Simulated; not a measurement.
**KCl(001) slab, 2 layers: phonon inputs changed**

Which inputs matter for the phonons of KCl(001) slab, 2 layers, and which break the run?

Calculated with an electronic-structure code; DFT PBE, scalar-relativistic, plane waves, PAW.

Report form: the programs' logs are mostly left out.

### 1. The starting structure

The cell holds 4 atoms: 2 Cl and 2 K. Its edges and angles: a = 4.425 Å, b = 4.425 Å, c = 30.090 Å, α = 90.0°, β = 90.0°, γ = 90.0°. Vacuum lies along c.

### 2. Modes at Γ

The cell comes from relaxations at this level that are not shown. The zone centre comes first: it holds the modes that light can see, as far as symmetry allows. The response to a homogeneous field gives the Born charges and the dielectric tensor.

input.yaml reads:

```yaml
crystal:
  lattice:
    - [3.128737241, 3.128737241, 0.0]
    - [-3.128737241, 3.128737241, 0.0]
    - [0.0, 0.0, 30.09002742]
  atoms:
    - { symbol: Cl, position: [0.5, 0.5, 0.2146269265] }
    - { symbol: Cl, position: [0.0, 0.0, 0.3219295803] }
    - { symbol: K, position: [0.0, 0.0, 0.216636238] }
    - { symbol: K, position: [0.5, 0.5, 0.3199202687] }
  periodic: [true, true, false]
kpoints:
  mp_grid: { grid: [4, 4, 1] }
hamiltonian:
  xc: pbe
scf:
  occupations: { method: fixed }
output:
  eigenvalues: true
phonons:
  method: dfpt
  dielectric: true
```

The run is started by

```bash
$ dft run input.yaml --threads 8 --pin off --max-ram 14336MiB --backend cpu --events-out ev --progress --plain --runs-dir out
```

Wall time 15 s (8 threads of AMD EPYC 9R45 (Zen 5), shared host); peak memory 1.4 GiB.

A gap read on the k-mesh alone can miss the band edges.

This step gave:

| Quantity | Value |
| --- | --- |
| gap on the k-mesh | 4.959 eV |
| sum-rule residual before enforcement | 2.10e-4 eV/Å² |
| miss of the charge sum rule | 0.001293 e |
| estimated error of the dielectric tensor | 0.001251 |
| estimated error of the Born charges | 0.01039 e |
| point group | 4/mmm |
| area per atom | 4.894 Å² |
| highest optical mode at the zone centre (no LO-TO term) | 161.5 cm⁻¹ |
| lowest optical zone-centre mode | 46.39 cm⁻¹ |
| largest Born charge (third of the trace) | -0.9398 e |

Without the LO-TO term. Patterns of degenerate modes are one choice out of their space. Modes at Γ, with each element's share of the kinetic energy:

| mode | frequency (cm⁻¹) | symmetry | Cl % | K % |
| --- | --- | --- | --- | --- |
| 1 | 0.0 | acoustic | 48 | 52 |
| 2 | 0.0 | acoustic | 48 | 52 |
| 3 | 0.0 | acoustic | 48 | 52 |
| 4 | 46.4 | Eg | 47 | 53 |
| 5 | 46.4 | Eg | 47 | 53 |
| 6 | 102.5 | A1g | 14 | 86 |
| 7 | 107.9 | A1g | 86 | 14 |
| 8 | 143.5 | Eu | 52 | 48 |
| 9 | 143.5 | Eu | 52 | 48 |
| 10 | 145.2 | Eg | 53 | 47 |
| 11 | 145.2 | Eg | 53 | 47 |
| 12 | 161.5 | A2u | 52 | 48 |

Displacements in mode 5 (46.4 cm⁻¹), the largest set to 1:
```
Cl1  0.00 -0.99  0.00
Cl2  0.00  0.99  0.00
K3   0.00 -1.00  0.00
K4   0.00  1.00  0.00
```

Displacements in mode 7 (107.9 cm⁻¹), the largest set to 1:
```
Cl1  0.00  0.00 -1.00
Cl2  0.00  0.00  1.00
K3   0.00  0.00  0.38
K4   0.00  0.00 -0.38
```

Before it was imposed, the acoustic sum rule was missed by 2.1e-4 eV/Å² and the charge sum rule by 0.0013 e. Small misses are needed for a sound result but don't prove that mesh and cutoff are converged. The lowest optical mode is real, 46.4 cm⁻¹.

### 3. Response at finite wavevector

Stability and thermal properties need the whole zone. Linear response on a 2×2×1 q mesh gives force constants as far as a supercell of that size would, and the tensors from the zone-centre run are typed in so that the long-range dipole term is interpolated apart.

input.yaml, the sections that differ from step 2:

```yaml
phonons:
  method: dfpt
  qmesh: [2, 2, 1]
  temperatures: { t_max: 1000, t_step: 50 }
  qpath:
    path: [[0.0, 0.0, 0.0], [0.0, 0.5, 0.0], [0.5, 0.5, 0.0], [0.0, 0.0, 0.0]]
    npoints: 10
  isolated: true
  non_analytic_term:
    high_frequency_dielectric_tensor: [[1.2907, 0.0, 0.0], [0.0, 1.2907, 0.0], [0.0, 0.0, 1.1263]]
    born_effective_charges:
      - { species: Cl, tensor: [[-1.1728, 0.0, 0.0], [0.0, -1.1728, 0.0], [0.0, 0.0, -0.4737]] }
      - { species: Cl, tensor: [[-1.1728, 0.0, 0.0], [0.0, -1.1728, 0.0], [0.0, 0.0, -0.4737]] }
      - { species: K, tensor: [[1.1728, 0.0, 0.0], [0.0, 1.1728, 0.0], [0.0, 0.0, 0.4737]] }
      - { species: K, tensor: [[1.1728, 0.0, 0.0], [0.0, 1.1728, 0.0], [0.0, 0.0, 0.4737]] }
    source: "zone-centre run at this cell"
# crystal, kpoints, hamiltonian, scf, output: as in step 2
```

The job ended after 23 s (8 threads; peak memory 1.9 GiB; 2.4 min of CPU time).

Numbers from this step:

```
sum-rule residual before enforcement                    : 9.03e-5 eV/Å²
lowest frequency on the path                            : -7.790 cm⁻¹
highest frequency on the path or at a solved wavevector : 178.8 cm⁻¹
lowest mode on the q mesh (acoustic modes at Γ apart)   : 46.02 cm⁻¹
```

Frequencies (cm⁻¹) solved at each irreducible wavevector; negative means imaginary. Frequencies by wavevector, by row:

| q in reciprocal lattice units | star | mode 1 | mode 2 | mode 3 | mode 4 | mode 10 | mode 11 | mode 12 |
| --- | --- | --- | --- | --- | --- | --- | --- | --- |
| 0 0 0 | 1 | 0 | 0 | 0 | 46.4 | 145.2 | 145.2 | 161.5 |
| 0 -0.5 0 | 2 | 56.9 | 56.9 | 99.3 | 99.3 | 140.3 | 155.5 | 155.5 |
| -0.5 -0.5 0 | 1 | 46 | 46 | 71.6 | 71.6 | 149.8 | 152.5 | 152.5 |

Symmetry leaves 3 wavevectors to solve. The lowest mode among them, the acoustic zeros apart, lies at q = (-0.5, -0.5, 0) and is real, 46.0 cm⁻¹. Between them the interpolated path dips to 8i cm⁻¹.

### 4. Test: a key typed from memory

The change under test: a key typed from memory. Against the base run the input also has no typed dielectric and Born tensors, no q mesh and a cap on SCF iterations.

input.yaml, the sections that differ from step 3:

```yaml
scf:
  occupations: { method: fixed }
  max_iter: 100
phonons:
  method: dfpt
  eigenvector: [2, 2, 2]
# crystal, kpoints, hamiltonian, output: as in step 3
```

Elapsed: 0.02 s, on 8 threads; peak memory 0.03 GiB.

The program refused the input before any cycle.

The program's message: “Error: YAML parse error: error: line 23 column 3: unknown field `eigenvector`, expected one of method, supercell, amplitude, qpath, qmesh, interpolated_qmesh, qpoints, eigenvectors, temperatures, dr2_ …”

A key was misspelt on purpose.

### 5. Test: Gaussian smearing 0.01 eV

The change under test: Gaussian smearing 0.01 eV. Smearing changes how the states near the Fermi level or the gap screen a displacement. Against the base run the input also has no typed dielectric and Born tensors.

input.yaml, the sections that differ from step 4:

```yaml
scf:
  occupations: { method: gaussian, width: 0.01 }
phonons:
  method: dfpt
  qmesh: [2, 2, 1]
  temperatures: { t_max: 1000, t_step: 50 }
  qpath:
    path: [[0.0, 0.0, 0.0], [0.0, 0.5, 0.0], [0.5, 0.5, 0.0], [0.0, 0.0, 0.0]]
    npoints: 10
# crystal, kpoints, hamiltonian, output: as in step 4
```

Elapsed: 21 s, on 8 threads; peak memory 1.9 GiB.

This step gave:

* sum-rule residual before enforcement: 9.84e-5 eV/Å²
* lowest frequency on the path: -9.548 cm⁻¹
* highest frequency on the path or at a solved wavevector: 161.5 cm⁻¹

Frequencies (cm⁻¹) solved at each irreducible wavevector; negative means imaginary. Frequencies by wavevector, by row:

| q in reciprocal lattice units | star | mode 1 | mode 2 | mode 3 | mode 4 | mode 10 | mode 11 | mode 12 |
| --- | --- | --- | --- | --- | --- | --- | --- | --- |
| 0 0 0 | 1 | 0 | 0 | 0 | 46.4 | 145.2 | 145.2 | 161.5 |
| 0 -0.5 0 | 2 | 56.9 | 56.9 | 99.3 | 99.3 | 140.3 | 155.5 | 155.5 |
| -0.5 -0.5 0 | 1 | 46 | 46 | 71.6 | 71.6 | 149.8 | 152.5 | 152.5 |

Without the LO-TO term. Patterns of degenerate modes are one choice out of their space. Modes at Γ, with each element's share of the kinetic energy:

(Unchanged from step 2.)

With Gaussian smearing 0.01 eV the modes on the same q mesh, paired by rank, move by less than 0.1 cm⁻¹. The gap is many times the width, so the smearing changes the occupations by next to nothing.

### 6. Results

| Property | Result |
| --- | --- |
| highest optical mode at the zone centre (no LO-TO term), base | 161 cm⁻¹ |
| lowest optical zone-centre mode, base | 46.4 cm⁻¹ |
| highest optical mode at the zone centre (no LO-TO term), Gaussian smearing 0.01 eV | 161 cm⁻¹ |
| lowest optical zone-centre mode, Gaussian smearing 0.01 eV | 46.4 cm⁻¹ |

In words: With a key typed from memory the run was refused at the start: a misspelt key. With Gaussian smearing 0.01 eV the modes on the same q mesh, paired by rank, move by less than 0.1 cm⁻¹. The gap is many times the width, so the smearing changes the occupations by next to nothing. The q mesh stands for a supercell only 8.8 Å across, so branches between the solved wavevectors are rough. In a sheet or slab the interpolated bending branch near Γ is rough, since the rotational sum rule isn't imposed. Dielectric tensors refer to the cell with its vacuum. The starting cell was built on a prototype and not taken from a measurement. These are harmonic frequencies at zero temperature: anharmonic shifts, linewidths and thermal expansion are left out.

[Logs are printed without paths, hosts, clocks, repeated set-up lines and the standing remarks that a program may print on its own settings, such as how far it seeks lower states.]

[Hosts, paths, dates, database ids (printed as entryN), source tags and the programs' standing remarks are cut or masked in the printed files.]
